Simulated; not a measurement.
# H on Rh(111), fcc start, 2x2 cell: photoemission fingerprints

Aim: how the adsorbate changes the work function, the valence spectrum and the core levels in H on Rh(111), fcc start, 2x2 cell.

Main program and level: unnamed code; DFT, PBE, plane-wave PAW, scalar-relativistic; PAW set soft_1.

## 1. The structure

The cell holds 4 atoms: 4 Rh. Cell: a = 2.708 Å, b = 2.708 Å, c = 21.634 Å, α = 90.0°, β = 90.0°, γ = 60.0°. It derives from Rh. Vacuum lies along c.

## 2. The clean face

The clean face is the reference for what the added atoms change.

Input file input.yaml:

```yaml
crystal:
  lattice:
    - [2.7082189719, 0.0, 0.0]
    - [1.354109486, 2.3453864287, 0.0]
    - [0.0, 0.0, 21.633754593]
  atoms:
    - { symbol: Rh, position: [0.0, 0.0, 0.65331954] }
    - { symbol: Rh, position: [0.666666667, 0.666666667, 0.551106513] }
    - { symbol: Rh, position: [0.333333333, 0.333333333, 0.448893487] }
    - { symbol: Rh, position: [0.0, 0.0, 0.34668046] }
kpoints:
  mp_grid: { grid: [18, 18, 1] }
scf:
  occupations: { method: fermi_dirac, width: 0.05 }
  n_extra_bands: 12
hamiltonian:
  xc: pbe
  pseudopotentials: { kind: paw, paw: { folder: soft_1 } }
output:
  forces: true
  write_potential: true
  volumetric_format: []
  dos:
    projected: true
    de: 0.05
    e_range: [-30, 12]
    method: { smearing: { sigma: 0.1, scheme: gaussian } }
efield:
  axis: 3
  dipole_correction: true
relax:
  f_tol: 0.03
  max_steps: 50
  constraints: [{ sites: [2, 3] }]
```

The run is started by

```console
> dft run input.yaml --threads 8 --pin off --max-ram 40960MiB --backend cuda --events-out ev --progress --plain --runs-dir out
```

Numbers of over 12 decimals in the logs are rounded to 6 here.

The program printed:

```text
The last accepted step is kept in <dir> (removed where the run ends without a failure and the disk answers)
scf.n_extra_bands = 12 over 34 filled bands (N_el = 68.0): the run solves 46 bands
Engine: dft, aarch64-unknown-linux-gnu
Pseudopotentials: kind: paw
Pseudopotential: Rh, paw, valence charge 17, recommended cutoff 420 eV (normal), soft_1/Rh.paw
Functional definition: PBE
  parameter kappa = 0.804
  parameter beta = 0.066725
  exchange = pbe_x(kappa = kappa, mu = beta*pi^2/3)
  correlation = pbe_c(beta = beta)
[...]
Crystal: 4 atoms, lattice volume = 137.414 Å³
Basis set: ecut = 420 eV, 2719 PW (Γ), exchange–correlation on 40×40×300 points (8 copies of the dense FFT grid, shifted against one another)
Bands: 46, of which v1, the nominal top of the filled ones, is band 34 counted from 1 (33 counted from 0)
Symmetry: 6 space group operations
k-points: 37 of 324 (time reversal used)
Non-local potential: Rh, projectors of the file, l = 0: 3, l = 1: 2, l = 2: 2, l = 3: 1
PAW form: soft (Blöchl's): semilocal exchange-correlation on the pseudo side does not see the compensation charge
PAW one-centre angular grid: Rh, 590 points (default); XC on 64 Gauss nodes
Initial density: superposition of atomic densities (neutral atoms: chi_scale 0, normalization atom)
Initial wavefunctions: pseudopotential atomic-orbital guess
[...]
Functional: x = pbe(κ = 0.804, μ = 0.219515), c = pbe(β = 0.066725)
SCF iter   1: F=—  HF=-25611.892623 eV  |F-HF|=—  |Δ(HF+E_count)|=         —  Δρ=6.58e-2  dr2=6.13e0  ethr=3.10e-3  p=0.000 e·Å  D=1.47e-13 V/Å  ΔV_dip=-0.00 eV  dr2_dipole=9.30e-7  V_vac-E_F(+/−)=5.75/5.75 eV  ⟨swp⟩=8.2  Hψ=7797  notcnv=0  defer=38
efield: sawtooth ramp at fractional position 0.9500 (placed from the atoms, in the widest stretch of the axis that holds none; the zero of the levels goes with the place), width 0.1000; the density the first Hamiltonian is built on has a dipole p = 0.000 e·Å; the dipole correction subtracts the counter field D = 1.47e-13 V/Å, which shifts the + side's vacuum level by -0.00 eV against the − side's; the planar-averaged density in the ramp window peaks in size at 3.0e-5 e/Å³
preconditioner: auto → LDOS  [metal: Δε(μ)=0.006 eV  Ē_g=8.371 eV  σ=0.050 eV  W_gap=0.03  n_scr=16 (ndim 8)  ℏωp=19.0 eV  f_vac=0.530  D(μ)=6.37/eV (n_scr^D=60)  β→1.0]
SCF iter   2: F=—  HF=-25612.843667 eV  |F-HF|=—  |Δ(HF+E_count)|=   9.51e-1  Δρ=7.87e-2  dr2=9.66e0  ethr=3.10e-3  p=-0.000 e·Å  D=-1.90e-5 V/Å  ΔV_dip=0.00 eV  dr2_dipole=2.50e-7  V_vac-E_F(+/−)=5.30/5.30 eV  ⟨swp⟩=3.1  Hψ=4559  notcnv=0  defer=108
[...]
SCF iter   9: F=-25610.123454 eV  HF=-25610.123454 eV  |F-HF|=5.70e-8  |Δ(HF+E_count)|=   2.64e-6  Δρ=2.18e-5  dr2=4.57e-7  ethr=2.38e-8  p=0.000 e·Å  D=1.35e-7 V/Å  ΔV_dip=-0.00 eV  dr2_dipole=6.70e-12  V_vac-E_F(+/−)=5.17/5.17 eV  ⟨swp⟩=13.8  Hψ=15849  notcnv=0
SCF 1 converged in 9 iterations: F = -25610.123454 eV  dr2 = 4.57e-7
  greatest PAW one-centre occupation: 1.000 electrons in one spin orbital (limit 2), on the Rh atom at site 1 (counted from 0), in its partial waves of l = 0
relax step   1: F+E_penalty+E_count = -25610.12345424 eV  Δ(F+E_penalty+E_count) = +0.000e0 eV  max|allowed force component| = 2.529e-1 eV/Å  Δτ_max = 0.0000 Å  (9 SCF iters, dr2 threshold 2.25e-5 eV, accepted)
[...]
iter 1 solved again at ethr=2.45e-3 eV; its pass at ethr=3.10e-3 eV (dr2=1.66e0 eV) is discarded
SCF iter   1: F=—  HF=-25610.154913 eV  |F-HF|=—  |Δ(HF+E_count)|=         —  Δρ=1.33e-2  dr2=1.59e0  ethr=2.45e-3  p=0.000 e·Å  D=8.54e-7 V/Å  ΔV_dip=-0.00 eV  dr2_dipole=6.54e-1  V_vac-E_F(+/−)=5.15/5.15 eV  ⟨swp⟩=1.0  Hψ=6406  notcnv=0  defer=51
efield: sawtooth ramp at fractional position 0.9500 (handed on by an earlier solve), width 0.1000; the density the first Hamiltonian is built on has a dipole p = 0.000 e·Å; the dipole correction subtracts the counter field D = 8.54e-7 V/Å, which shifts the + side's vacuum level by -0.00 eV against the − side's; the planar-averaged density in the ramp window peaks in size at 3.4e-5 e/Å³
preconditioner: auto → LDOS  [metal: Δε(μ)=0.018 eV  Ē_g=8.266 eV  σ=0.050 eV  W_gap=0.09  n_scr=16 (ndim 8)  ℏωp=19.0 eV  f_vac=0.540  D(μ)=6.58/eV (n_scr^D=74)  β→1.0]
[...]
SCF 2 converged in 7 iterations: F = -25610.129368 eV  dr2 = 1.04e-6
[...]
relax step   2: F+E_penalty+E_count = -25610.12936807 eV  Δ(F+E_penalty+E_count) = -5.914e-3 eV  max|allowed force component| = 2.348e-1 eV/Å  Δτ_max = 0.1274 Å  (7 SCF iters, dr2 threshold 4.00e-6 eV, accepted)
[...]
SCF 3 converged in 6 iterations: F = -25610.135335 eV  dr2 = 1.58e-6
relax step   3: F+E_penalty+E_count = -25610.13533461 eV  Δ(F+E_penalty+E_count) = -5.967e-3 eV  max|allowed force component| = 1.188e-2 eV/Å  Δτ_max = 0.0500 Å  (6 SCF iters, dr2 threshold 3.45e-6 eV, accepted)
[...]
SCF 4 converged in 4 iterations: F = -25610.135336 eV  dr2 = 2.95e-8
relax step   4: F+E_penalty+E_count = -25610.13533611 eV  Δ(F+E_penalty+E_count) = -1.498e-6 eV  max|allowed force component| = 1.173e-2 eV/Å  Δτ_max = 0.0000 Å  (4 SCF iters, accepted)
[...]
SCF converged after 4 iterations
Free energy (F): -25610.135336 eV
Harris-Foulkes:  -25610.135336 eV  (|F-HF|=1.17e-8)
Internal energy: -25610.080367 eV  (E = F + TS)
E sigma→0 (E₀):  -25610.107851 eV
Entropy (-TS):   -0.054969 eV (-13.742 meV/atom)
Fermi energy:    5.899022 eV
Dipole field:    D = 0.000626 V/Å  (p = 0.000475 e·Å, saw-weighted, corrected)
Work function:   Φ+ = 5.1427 eV   Φ− = 5.1562 eV
Levels:          The Fermi level and band energies are counted from a zero that moves with the ramp; work functions are not
--- Per-component energies (eV) ---
  E_band       = -1443.497681
  E_kinetic    = 2143.727288
  E_local      = -92879.244346  (includes V_loc(G=0)·N_el)
  E_nonlocal   = 1195.198434
  E_hartree    = 45130.553909
  E_xc         = -803.740651
  E_vxc        = -1008.143247  (∫ρ·V_xc dr)
  E_paw        = -14413.661693  (= ΣΔE_a)
  E_vpaw       = -1156.132639  (= ΣTr[D̂ρ^β])
  E_aug_tail   = 0.000319  (compensation charges beyond the density's cutoff)
  E_efield     = 0.000000  (sawtooth field / dipole correction)
  E_vefield    = 0.001324  (∫n·V_field dr)
  E_ewald      = 34017.086372
  E_smearing   = -0.054969  (= −TS)
  E_closure    = 0.000000  (closes the sum)
  Σ components = -25610.135336   (vs F -25610.135336, Δ=0.00e0)
--- Forces (eV/Å), atoms counted from 1 ---
  atom   1  Rh     0.00000000    -0.00000000     0.01172515
  atom   2  Rh    -0.00000000     0.00000000    -0.00649934
  atom   3  Rh     0.00000000    -0.00000000    -0.21231914
  atom   4  Rh    -0.00000000     0.00000000     0.20714715
  max |Σ_I F_I| component: 5.38e-5 eV/Å
--- Band table (eV; the first three rows and the last of 37) ---
  k-point 0: bands = [... 30 lower, 4.0252, 4.8633, 4.8633, 5.1747, 5.1747, 5.8820, 5.8820, 6.0542, ... 8 higher]
  k-point 1: bands = [... 30 lower, 3.9204, 4.8019, 4.8029, 5.1970, 5.2512, 5.4379, 5.8574, 5.8800, ... 8 higher]
  k-point 2: bands = [... 30 lower, 3.8693, 4.6714, 4.7006, 4.8688, 5.1499, 5.2193, 5.8607, 5.8751, ... 8 higher]
  k-point 36: bands = [... 30 lower, 4.8566, 4.8863, 5.7049, 6.0580, 6.1191, 6.1247, 12.6749, 12.8717, ... 8 higher]
--- Relaxed structure (4 steps of the walk, 4 accepted, 0 SCFs on fresh bases) ---
  F+E_penalty+E_count = -25610.13533611 eV   max|allowed force component| = 1.173e-2 eV/Å
  atoms:
    - { symbol: Rh, position: [6.103106775436686e-19, -1.2206213550873377e-18, 0.649744] }
    - { symbol: Rh, position: [0.666667, 0.666667, 0.548935] }
    - { symbol: Rh, position: [0.333333, 0.333333, 0.448893] }
    - { symbol: Rh, position: [0.0, 0.0, 0.346680] }
```

The job ended after 3 s (1 × NVIDIA GB200 with 8 threads of Arm Neoverse V2, shared host; peak memory 1.2 GiB).

The steps of the relaxation:

```tsv
step	energy less that of the first step (eV)	largest force component (eV/Å)
1	0.0000	0.2529
2	-0.0059	0.2348
3	-0.0119	0.0119
4	-0.0119	0.0117
```

Forces are held to the 6 operations that the run works with; a distortion that breaks them can't arise in this run.

The atoms that moved most (Å):

```tsv
atom	dx	dy	dz	length
Rh1	0.000	0.000	-0.077	0.077
Rh2	0.000	0.000	-0.047	0.047
```

Final coordinates:

```xyz
4
Lattice="2.7082 0.0000 0.0000 1.3541 2.3454 0.0000 0.0000 0.0000 21.6338" Properties=species:S:1:pos:R:3
Rh    0.0000    0.0000   14.0564
Rh    2.7082    1.5636   11.8755
Rh    1.3541    0.7818    9.7113
Rh    0.0000    0.0000    7.5000
```

This step gave:

- free energy: -25610.1353 eV
- energy at zero smearing: -25610.1079 eV
- smearing term TS: 0.05497 eV
- Fermi energy: 5.899 eV
- symmetry operations: 6
- zero of energy: Fermi level
- share of occupied states in no projected shell: 0.0113 of the occupied states in the window
- DOS at the Fermi level: 6.622 states/eV/cell
- work function, upper face: 5.143 eV
- work function, lower face: 5.157 eV

The planar mean, electrostatic potential oscillates, so the rows of the table below give means over windows of 1 Å about each position, cut where the curve ends. Its maxima inside the range that stand out by 2 % of the span (Å: eV): 8.7: -0.484, 10.8: -1.07, 13.0: -0.673. Its minima: 7.5: -23.7, 9.7: -23.9, 11.8: -23.9, 14.0: -23.5.

From the Fermi level. The planar mean, electrostatic potential by z; means over each step:

```tsv
z (Å)	planar mean, electrostatic potential (eV)
0	5.15
1	5.16
2	5.16
3	5.16
4	5.15
5	5.05
6	3.60
7	-12.8
8	-13.1
9	-8.71
10	-17.8
11	-6.30
12	-19.8
13	-4.54
14	-19.8
15	-2.61
16	4.66
17	5.11
18	5.14
19	5.14
20	5.14
21	5.15
```

The spectra weight each projected shell by its atomic cross section (Dirac–Hartree–Slater) and angular factor, for unpolarised light with the analyser at 90° from the beam. Broadening, on top of any smearing of the DOS itself: a Gaussian of 0.35 eV and a Lorentzian of 0.05 eV plus 0.03 times the binding energy (full widths), Fermi edge at 300 K. Each atom is damped by exp[−depth/(λ cos θ)], θ = 0° from the normal, λ from the universal curve. Curves are cut 10 eV under the photon energy, above any shell that the free atom's threshold puts out of reach, or at the lower edge of the window: 9.1 eV at 21.2 eV, 9.1 eV at 100 eV, 9.1 eV at 1486.7 eV and 9.1 eV at 5950 eV. Dipole terms alone, which is rough above 3 keV; no background, satellites or final-state effects.

How the area divides among the shells (%):

```tsv
shell	21.2 eV	100 eV	1486.7 eV	5950 eV
Rh 5s	0.1	6.3	1.7	10.9
Rh 4d	99.9	93.6	98.2	88.8
```

Cross sections used, in Mb an electron:

```tsv
shell	21.2 eV	100 eV	1486.7 eV	5950 eV
Rh 5s	0.015	0.015	2.5e-4	1.8e-5
Rh 4d	3.0	0.025	0.0015	1.7e-5
```

At the Fermi level the DOS is 6.62 states/eV a cell, and on the broadened curves Rh 4d holds 93 % of the total there.

## 3. Relaxation

System of this step: H3Rh16. The cell holds 19 atoms: 3 H and 16 Rh. Its edges and angles: a = 5.416 Å, b = 5.416 Å, c = 22.484 Å, α = 90.0°, β = 90.0°, γ = 60.0°. It derives from Rh. How the cell was made: adsorbate; added: H; site: fcc; coverage 0.75 monolayer; cell: 2x2; on one face. Regions: ad, 3 atoms (3 H); L1, 4 atoms (4 Rh); L2, 4 atoms (4 Rh); L3, 4 atoms (4 Rh); rest, 4 atoms (4 Rh). Vacuum lies along c.

The cut or typed positions aren't at rest, and spectra shift with geometry, so the relaxation comes first. 8 atoms are held to stand for the bulk. A dipole correction cancels the field between unlike faces.

Input file input.yaml:

```yaml
crystal:
  lattice:
    - [5.4164379439, 0.0, 0.0]
    - [2.7082189719, 4.6907728574, 0.0]
    - [0.0, 0.0, 22.483754593]
  atoms:
    - { symbol: H, position: [0.168818205, 0.166666667, 0.66642582] }
    - { symbol: H, position: [0.66900996, 0.666666667, 0.66642582] }
    - { symbol: H, position: [0.169914868, 0.666666667, 0.66642582] }
    - { symbol: Rh, position: [0.0, 0.0, 0.628620746] }
    - { symbol: Rh, position: [0.5, 0.0, 0.628620746] }
    - { symbol: Rh, position: [0.0, 0.5, 0.628620746] }
    - { symbol: Rh, position: [0.5, 0.5, 0.628620746] }
    - { symbol: Rh, position: [0.833333333, 0.333333333, 0.530271891] }
    - { symbol: Rh, position: [0.333333333, 0.333333333, 0.530271891] }
    - { symbol: Rh, position: [0.833333333, 0.833333333, 0.530271891] }
    - { symbol: Rh, position: [0.333333333, 0.833333333, 0.530271891] }
    - { symbol: Rh, position: [0.166666667, 0.166666667, 0.431923035] }
    - { symbol: Rh, position: [0.666666667, 0.166666667, 0.431923035] }
    - { symbol: Rh, position: [0.166666667, 0.666666667, 0.431923035] }
    - { symbol: Rh, position: [0.666666667, 0.666666667, 0.431923035] }
    - { symbol: Rh, position: [0.0, 0.0, 0.33357418] }
    - { symbol: Rh, position: [0.5, 0.0, 0.33357418] }
    - { symbol: Rh, position: [0.0, 0.5, 0.33357418] }
    - { symbol: Rh, position: [0.5, 0.5, 0.33357418] }
kpoints:
  mp_grid: { grid: [6, 6, 1] }
scf:
  occupations: { method: fermi_dirac, width: 0.05 }
  n_extra_bands: 15
hamiltonian:
  xc: pbe
  pseudopotentials: { kind: paw, paw: { folder: soft_1 } }
output:
  forces: true
  write_potential: true
  volumetric_format: []
efield:
  axis: 3
  dipole_correction: true
relax:
  f_tol: 0.03
  max_steps: 45
  constraints: [{ sites: [11, 12, 13, 14, 15, 16, 17, 18] }]
```

The program printed:

```text
[...]
concurrent solve slots: 7 of 8 are kept, ahead of what memory takes: no pass of the eigensolver takes more rounds on 7
[...]
Crystal: 19 atoms, lattice volume = 571.251 Å³
Basis set: ecut = 420 eV, 11109 PW (Γ), exchange–correlation on 80×80×320 points (8 copies of the dense FFT grid, shifted against one another)
Bands: 153, of which v1, the nominal top of the filled ones, is band 138 counted from 1 (137 counted from 0)
Symmetry: 1 space group operations
[...]
k-points: 20 of 36 (time reversal used)
[...]
SCF iter   1: F=—  HF=-102497.541356 eV  |F-HF|=—  |Δ(HF+E_count)|=         —  Δρ=6.95e-2  dr2=3.78e1  ethr=3.10e-3  p=-0.000 e·Å  D=-8.00e-6 V/Å  ΔV_dip=0.00 eV  dr2_dipole=6.40e0  V_vac-E_F(+/−)=5.81/5.81 eV  ⟨swp⟩=7.4  Hψ=12252  notcnv=0
[...]
SCF iter   2: F=—  HF=-102502.287609 eV  |F-HF|=—  |Δ(HF+E_count)|=    4.75e0  Δρ=8.46e-2  dr2=4.48e1  ethr=3.10e-3  p=-0.052 e·Å  D=-1.63e-2 V/Å  ΔV_dip=0.37 eV  dr2_dipole=8.10e-1  V_vac-E_F(+/−)=5.56/5.19 eV  ⟨swp⟩=3.9  Hψ=8559  notcnv=0
[...]
SCF iter   9: F=-102489.605562 eV  HF=-102489.605567 eV  |F-HF|=5.67e-6  |Δ(HF+E_count)|=   1.64e-5  Δρ=3.90e-5  dr2=1.12e-5  ethr=8.18e-9  p=-0.006 e·Å  D=-1.75e-3 V/Å  ΔV_dip=0.04 eV  dr2_dipole=2.00e-7  V_vac-E_F(+/−)=5.20/5.16 eV  ⟨swp⟩=11.6  Hψ=30685  notcnv=0
SCF 1 converged in 9 iterations: F = -102489.605562 eV  dr2 = 1.12e-5
  Residual-converged pass: ⟨swp⟩=1.1  Hψ=3141  notcnv=0  max |occ|·‖R‖ = 7.0e-9 eV (tolerance 1.0e-8 eV)  dr2=1.12e-5  dr2_onsite=5.85e-7  max |Δocc| = 5.7e-11
[...]
relax step   1: F+E_penalty+E_count = -102489.60556171 eV  Δ(F+E_penalty+E_count) = +0.000e0 eV  max|allowed force component| = 7.058e-1 eV/Å  Δτ_max = 0.0000 Å  (9 SCF iters, dr2 threshold 2.25e-5 eV, accepted)
[...]
SCF 2 converged in 6 iterations: F = -102489.747337 eV  dr2 = 2.86e-5
[...]
relax step   2: F+E_penalty+E_count = -102489.74733660 eV  Δ(F+E_penalty+E_count) = -1.418e-1 eV  max|allowed force component| = 2.189e-1 eV/Å  Δτ_max = 0.0645 Å  (6 SCF iters, dr2 threshold 3.11e-5 eV, accepted)
[...]
SCF 3 converged in 6 iterations: F = -102489.756423 eV  dr2 = 9.35e-7
[...]
relax step   3: F+E_penalty+E_count = -102489.75642293 eV  Δ(F+E_penalty+E_count) = -9.086e-3 eV  max|allowed force component| = 3.520e-2 eV/Å  Δτ_max = 0.0193 Å  (6 SCF iters, dr2 threshold 3.00e-6 eV, accepted)
[...]
SCF 4 converged in 7 iterations: F = -102489.756919 eV  dr2 = 7.84e-8
relax step   4: F+E_penalty+E_count = -102489.75691930 eV  Δ(F+E_penalty+E_count) = -4.964e-4 eV  max|allowed force component| = 1.239e-2 eV/Å  Δτ_max = 0.0203 Å  (7 SCF iters, accepted)
[...]
SCF converged after 7 iterations
[...]
--- Relaxed structure (4 steps of the walk, 4 accepted, 0 SCFs on fresh bases) ---
  F+E_penalty+E_count = -102489.75691930 eV   max|allowed force component| = 1.239e-2 eV/Å
  atoms:
    - { symbol: H, position: [0.165452, 0.169090, 0.670133] }
    - { symbol: H, position: [0.669107, 0.665450, 0.670134] }
    - { symbol: H, position: [0.165477, 0.665464, 0.670131] }
    - { symbol: Rh, position: [-0.00557865, 0.00278654, 0.627339] }
    - { symbol: Rh, position: [0.502774, 0.00278359, 0.627341] }
    - { symbol: Rh, position: [-3.1029727810272245e-6, 0.500001, 0.628217] }
    - { symbol: Rh, position: [0.502779, 0.494434, 0.627340] }
    - { symbol: Rh, position: [0.833119, 0.333128, 0.528428] }
    - { symbol: Rh, position: [0.333736, 0.333128, 0.528428] }
    - { symbol: Rh, position: [0.833115, 0.833748, 0.528429] }
    - { symbol: Rh, position: [0.333323, 0.833333, 0.528603] }
    - { symbol: Rh, position: [0.166666667, 0.166667, 0.431923035] }
    - { symbol: Rh, position: [0.666667, 0.166667, 0.431923035] }
    - { symbol: Rh, position: [0.166667, 0.666666667, 0.431923035] }
    - { symbol: Rh, position: [0.666667, 0.666666667, 0.431923035] }
    - { symbol: Rh, position: [0.0, 0.0, 0.333574] }
    - { symbol: Rh, position: [0.5, 0.0, 0.333574] }
    - { symbol: Rh, position: [-2.7755575615628914e-17, 0.5, 0.333574] }
    - { symbol: Rh, position: [0.5, 0.5, 0.333574] }
```

The job ended after 4.7 s (1 × NVIDIA GB200 with 8 threads; peak memory 1.5 GiB).

Relaxation path:

```tsv
step	energy less that of the first step (eV)	largest force component (eV/Å)
1	0.0000	0.7058
2	-0.1418	0.2189
3	-0.1509	0.0352
4	-0.1514	0.0124
```

The atoms that moved most (Å):

```tsv
atom	dx	dy	dz	length
H3	-0.027	-0.006	0.083	0.088
H1	-0.012	0.011	0.083	0.085
H2	-0.003	-0.006	0.083	0.084
Rh8	-0.002	-0.001	-0.041	0.042
Rh9	0.002	-0.001	-0.041	0.041
Rh10	0.000	0.002	-0.041	0.041
Rh4	-0.023	0.013	-0.029	0.039
Rh7	0.000	-0.026	-0.029	0.039
```

The relaxed structure:

```cif
data_structure
_symmetry_space_group_name_H-M 'P 1'
_symmetry_Int_Tables_number 1
_cell_length_a 5.4164
_cell_length_b 5.4164
_cell_length_c 22.4838
_cell_angle_alpha 90.000
_cell_angle_beta 90.000
_cell_angle_gamma 60.000
_cell_volume 571.25
loop_
_atom_site_label
_atom_site_type_symbol
_atom_site_fract_x
_atom_site_fract_y
_atom_site_fract_z
_atom_site_occupancy
H1 H 0.16545 0.16909 0.67013 1
H2 H 0.66911 0.66545 0.67013 1
H3 H 0.16548 0.66546 0.67013 1
Rh4 Rh 0.99442 0.00279 0.62734 1
Rh5 Rh 0.50277 0.00278 0.62734 1
Rh6 Rh 0.00000 0.50000 0.62822 1
Rh7 Rh 0.50278 0.49443 0.62734 1
Rh8 Rh 0.83312 0.33313 0.52843 1
Rh9 Rh 0.33374 0.33313 0.52843 1
Rh10 Rh 0.83312 0.83375 0.52843 1
Rh11 Rh 0.33332 0.83333 0.52860 1
Rh12 Rh 0.16667 0.16667 0.43192 1
Rh13 Rh 0.66667 0.16667 0.43192 1
Rh14 Rh 0.16667 0.66667 0.43192 1
Rh15 Rh 0.66667 0.66667 0.43192 1
Rh16 Rh 0.00000 0.00000 0.33357 1
Rh17 Rh 0.50000 0.00000 0.33357 1
Rh18 Rh 0.00000 0.50000 0.33357 1
Rh19 Rh 0.50000 0.50000 0.33357 1
```

This step gave:

```yaml
free_energy: -102489.7569 eV
energy_at_zero_smearing: -102489.6511 eV
smearing_term_ts: 0.2116 eV
fermi_energy: 5.561 eV
symmetry_operations: 1
work_function_upper_face: 5.205 eV
work_function_lower_face: 5.149 eV
```

The relaxation ends 8.0 meV an atom lower, with a largest force component of 0.012 eV/Å on the free atoms. Between step 2 and this run (19 atoms) the value for the work function, upper face moves from 5.14 eV to 5.21 eV.

[end of part 1 of 4]

[Logs are printed without paths, hosts, clocks, repeated set-up lines and the standing remarks that a program may print on its own settings, such as how far it seeks lower states.]

[Hosts, paths, dates, database ids (printed as entryN), source tags and the programs' standing remarks are cut or masked in the printed files.]

[Maps of the electrostatic potential energy from the program leave out the sawtooth potential of an applied field or a dipole correction, so their vacuum need not be flat; work functions include it.]
